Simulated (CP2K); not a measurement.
# Near-edge X-ray absorption of 1,3,4-oxadiazole by TDDFT, part 3 of 3

Aim: the absorption lines of gas-phase 1,3,4-oxadiazole (C K and N K edges), atom by atom, and how they depend on functional, basis and the core-level correction.

CP2K 2026.2; core excitations of 1,3,4-oxadiazole by linear-response TDDFT with core-valence separation.

So far. Step 8 (Another functional, N K edge): Against PBEh(45%) in aug-cc-pVDZ, the leading line moves by +2.22 eV, to 398.12 eV; the strength of N2's goes from 0.0540 to 0.0566. The next line of N2 over the strength cut lies 3.41 eV higher, against 3.00. Step 9 (GW2X on another functional, C K edge): Against PBEh(45%) in aug-cc-pVDZ, the leading line moves by +8.05 eV, to 291.02 eV. The next line of C1 over the strength cut lies 2.12 eV higher, against 3.83.

### Step 10. Another basis, N K edge

Level of this step: core excitations by linear-response TDDFT with core-valence separation, all-electron GAPW, PBEh(45%) (CP2K).

Changed: basis from aug-cc-pVDZ to pc-2.

run.inp reads:

```
&GLOBAL
  PROJECT mol
  RUN_TYPE ENERGY
  PRINT_LEVEL LOW
  PREFERRED_DIAG_LIBRARY SCALAPACK
&END GLOBAL
&FORCE_EVAL
  &DFT
    BASIS_SET_FILE_NAME EMSL_BASIS_SETS
    POTENTIAL_FILE_NAME POTENTIAL
    AUTO_BASIS RI_XAS MEDIUM
    CHARGE 0
    &MGRID
      CUTOFF 300
      REL_CUTOFF 50
      NGRIDS 5
    &END MGRID
    &QS
      METHOD GAPW
    &END QS
    &POISSON
      PERIODIC NONE
      PSOLVER WAVELET
    &END POISSON
    &SCF
      SCF_GUESS ATOMIC
      EPS_SCF 1.0E-07
      MAX_SCF 60
    &END SCF
    &XC
      &XC_FUNCTIONAL
        &HYB_GGA_XC_PBEH
          _BETA 0.45
        &END HYB_GGA_XC_PBEH
      &END XC_FUNCTIONAL
      &HF
        FRACTION 0.45
        &MEMORY
          MAX_MEMORY 3600
        &END MEMORY
      &END HF
    &END XC
    &XAS_TDP
      &DONOR_STATES
        DEFINE_EXCITED BY_INDEX
        ATOM_LIST 2
        STATE_TYPES 1s
        N_SEARCH 5
        LOCALIZE
      &END DONOR_STATES
      TAMM_DANCOFF T
      N_EXCITED 30
      GRID N 150 200
      &KERNEL
        RI_REGION 3
        &XC_FUNCTIONAL
          &HYB_GGA_XC_PBEH
            _BETA 0.45
          &END HYB_GGA_XC_PBEH
        &END XC_FUNCTIONAL
        &EXACT_EXCHANGE
          FRACTION 0.45
        &END EXACT_EXCHANGE
      &END KERNEL
    &END XAS_TDP
    &LOCALIZE
    &END LOCALIZE
  &END DFT
  &SUBSYS
    &CELL
      ABC 13 13 13
      PERIODIC NONE
    &END CELL
    &TOPOLOGY
      &CENTER_COORDINATES
      &END CENTER_COORDINATES
    &END TOPOLOGY
    &COORD
      C    -1.061512    0.092069    0.043949
      N    -0.657716   -1.064780    0.466743
      N     0.749179   -1.049427    0.357044
      C     1.052475    0.116237   -0.124295
      O    -0.039512    0.913760   -0.355484
      H    -2.073410    0.472132   -0.029204
      H     2.030496    0.520010   -0.358754
    &END COORD
    &KIND C
      BASIS_SET pc-2
      POTENTIAL ALL
    &END KIND
    &KIND N
      BASIS_SET pc-2
      POTENTIAL ALL
    &END KIND
    &KIND O
      BASIS_SET pc-2
      POTENTIAL ALL
    &END KIND
    &KIND H
      BASIS_SET pc-2
      POTENTIAL ALL
    &END KIND
  &END SUBSYS
&END FORCE_EVAL
```

Started as:

```bash
$ OMP_NUM_THREADS=2 cp2k.psmp -i run.inp -o run.out
```

Numbers of over 12 decimals in the logs are rounded to 6 here.

Log:

```text
 [... SCF ...]
 Total energy:                                              -261.907542
 [...]
  # Start of calculations for donor state of type 1s for atom   2 of kind N
    The following localized MO(s) have been associated with the donor state(s)
    based on the overlap with the components of a minimal STO basis:
                                             Spin   MO index     overlap(sum)
                                                1          3          0.99877
    The next best overlap for spin 1 is 0.00000 for MO with index    1
    Mulliken population analysis retricted to the associated MO(s) yields:
                                                  Spin  MO index     charge
                                                     1         3      0.999
    Calculations done:
    First singlet XAS excitation energy (eV):                395.469049
  !===========================================================================!
  !     End of TDDFPT driven X-rays absorption spectroscopy calculations      !
  !===========================================================================!
 ENERGY| Total FORCE_EVAL ( QS ) energy [hartree]           -261.907542
```

Run time: 50 s. Hardware: 2 threads of Arm Neoverse V2, shared host; peak memory 1.8 GiB.

Against PBEh(45%) in aug-cc-pVDZ, the leading line moves by -0.43 eV, to 395.47 eV; the strength of N2's goes from 0.0540 to 0.0570.

```
                           atom  energy (eV)  states  strength, one atom
N2 (bonded to C and N), 2 alike       395.47       1              0.0570
                                      398.49       1              0.0026
                                      399.77       1              0.0428
                                      400.73       1              0.0017
```

### Step 11. Another basis, C K edge

Changed: basis from aug-cc-pVDZ to pc-1.

run.inp reads:

```
&GLOBAL
  PROJECT mol
  RUN_TYPE ENERGY
  PRINT_LEVEL LOW
  PREFERRED_DIAG_LIBRARY SCALAPACK
&END GLOBAL
&FORCE_EVAL
  &DFT
    BASIS_SET_FILE_NAME EMSL_BASIS_SETS
    POTENTIAL_FILE_NAME POTENTIAL
    AUTO_BASIS RI_XAS MEDIUM
    CHARGE 0
    &MGRID
      CUTOFF 300
      REL_CUTOFF 50
      NGRIDS 5
    &END MGRID
    &QS
      METHOD GAPW
    &END QS
    &POISSON
      PERIODIC NONE
      PSOLVER WAVELET
    &END POISSON
    &SCF
      SCF_GUESS ATOMIC
      EPS_SCF 1.0E-07
      MAX_SCF 60
    &END SCF
    &XC
      &XC_FUNCTIONAL
        &HYB_GGA_XC_PBEH
          _BETA 0.45
        &END HYB_GGA_XC_PBEH
      &END XC_FUNCTIONAL
      &HF
        FRACTION 0.45
        &MEMORY
          MAX_MEMORY 3600
        &END MEMORY
      &END HF
    &END XC
    &XAS_TDP
      &DONOR_STATES
        DEFINE_EXCITED BY_INDEX
        ATOM_LIST 1
        STATE_TYPES 1s
        N_SEARCH 5
        LOCALIZE
      &END DONOR_STATES
      TAMM_DANCOFF T
      N_EXCITED 30
      GRID C 150 200
      &KERNEL
        RI_REGION 3
        &XC_FUNCTIONAL
          &HYB_GGA_XC_PBEH
            _BETA 0.45
          &END HYB_GGA_XC_PBEH
        &END XC_FUNCTIONAL
        &EXACT_EXCHANGE
          FRACTION 0.45
        &END EXACT_EXCHANGE
      &END KERNEL
    &END XAS_TDP
    &LOCALIZE
    &END LOCALIZE
  &END DFT
  &SUBSYS
    &CELL
      ABC 13 13 13
      PERIODIC NONE
    &END CELL
    &TOPOLOGY
      &CENTER_COORDINATES
      &END CENTER_COORDINATES
    &END TOPOLOGY
    &COORD
      C    -1.061512    0.092069    0.043949
      N    -0.657716   -1.064780    0.466743
      N     0.749179   -1.049427    0.357044
      C     1.052475    0.116237   -0.124295
      O    -0.039512    0.913760   -0.355484
      H    -2.073410    0.472132   -0.029204
      H     2.030496    0.520010   -0.358754
    &END COORD
    &KIND C
      BASIS_SET pc-1
      POTENTIAL ALL
    &END KIND
    &KIND N
      BASIS_SET pc-1
      POTENTIAL ALL
    &END KIND
    &KIND O
      BASIS_SET pc-1
      POTENTIAL ALL
    &END KIND
    &KIND H
      BASIS_SET pc-1
      POTENTIAL ALL
    &END KIND
  &END SUBSYS
&END FORCE_EVAL
```

Log:

```text
 [... SCF ...]
 Total energy:                                              -261.745422
 [...]
  # Start of calculations for donor state of type 1s for atom   1 of kind C
    The following localized MO(s) have been associated with the donor state(s)
    based on the overlap with the components of a minimal STO basis:
                                             Spin   MO index     overlap(sum)
                                                1          5          0.99970
    The next best overlap for spin 1 is 0.00000 for MO with index    1
    Mulliken population analysis retricted to the associated MO(s) yields:
                                                  Spin  MO index     charge
                                                     1         5      1.000
    Calculations done:
    First singlet XAS excitation energy (eV):                282.659331
  !===========================================================================!
  !     End of TDDFPT driven X-rays absorption spectroscopy calculations      !
  !===========================================================================!
 ENERGY| Total FORCE_EVAL ( QS ) energy [hartree]           -261.745422
```

Elapsed: 29 s, on 2 threads; peak memory 1.2 GiB.

Against PBEh(45%) in aug-cc-pVDZ, the leading line moves by -0.31 eV, to 282.66 eV; the strength of C1's goes from 0.0607 to 0.0651. The next line of C1 over the strength cut lies 4.52 eV higher, against 3.83.

```
                              atom  energy (eV)  states  strength, one atom
C1 (bonded to N, O and H), 2 alike       282.66       1              0.0651
                                         287.18       1              0.0346
                                         287.59       1              0.0370
                                         289.62       1              0.0015
```

### Step 12. The C K edge level by level

```
           level  exact exchange (%)  C1 (eV)
            PBE0                  25   277.70
       PBEh(45%)                  45   282.97
     PBE0 + GW2X                  25   291.02
PBEh(45%) + GW2X                  45   289.15
```

Leading lines.

### Step 13. The N K edge level by level

```
           level  exact exchange (%)  N2 (eV)
       PBEh(45%)                  45   395.90
       BHandHLYP                  50   398.12
PBEh(45%) + GW2X                  45   401.12
```

Leading lines.

### Step 14. Results

```
C 1s ionisation energy, PBEh(45%) + GW2X  : C1 295.25 eV
N 1s ionisation energy, PBEh(45%) + GW2X  : N2 406.99 eV
C K edge, leading lines, PBEh(45%) + GW2X : C1 289.15 eV
N K edge, leading lines, PBEh(45%) + GW2X : N2 401.12 eV
```

What this shows: With GW2X the ionisation energy of C1 follows the functional less (294.88 and 295.25 eV) than the term value does (3.86 and 6.10 eV). At the C K edge the leading line of C1 moves from 277.7 eV (PBE0) to 283.0 eV (PBEh(45%)); with GW2X it lies at 291.0 eV (PBE0) and 289.1 eV (PBEh(45%)). At the N K edge the leading line of N2 moves from 395.9 eV (PBEh(45%)) to 398.1 eV (BHandHLYP); with GW2X it lies at 401.1 eV (PBEh(45%)). Lines are vertical, at one geometry, with no vibrational structure. GW2X ionisation energies and lines can be off by 1 to 2 eV either way, and a good line position may hide errors that cancel. These values hold no scalar relativity, about 0.1 eV for C 1s. Rydberg lines, and the discretised continuum above threshold, depend on the basis and the box.

[Banner, clock and machine lines of the logs are left out without a mark of their own.]

[Logs are printed without paths, hosts, clocks, repeated set-up lines and the standing remarks that a program may print on its own settings, such as how far it seeks lower states.]

[Hosts, paths, dates, database ids (printed as entryN), source tags and the programs' standing remarks are cut or masked in the printed files.]
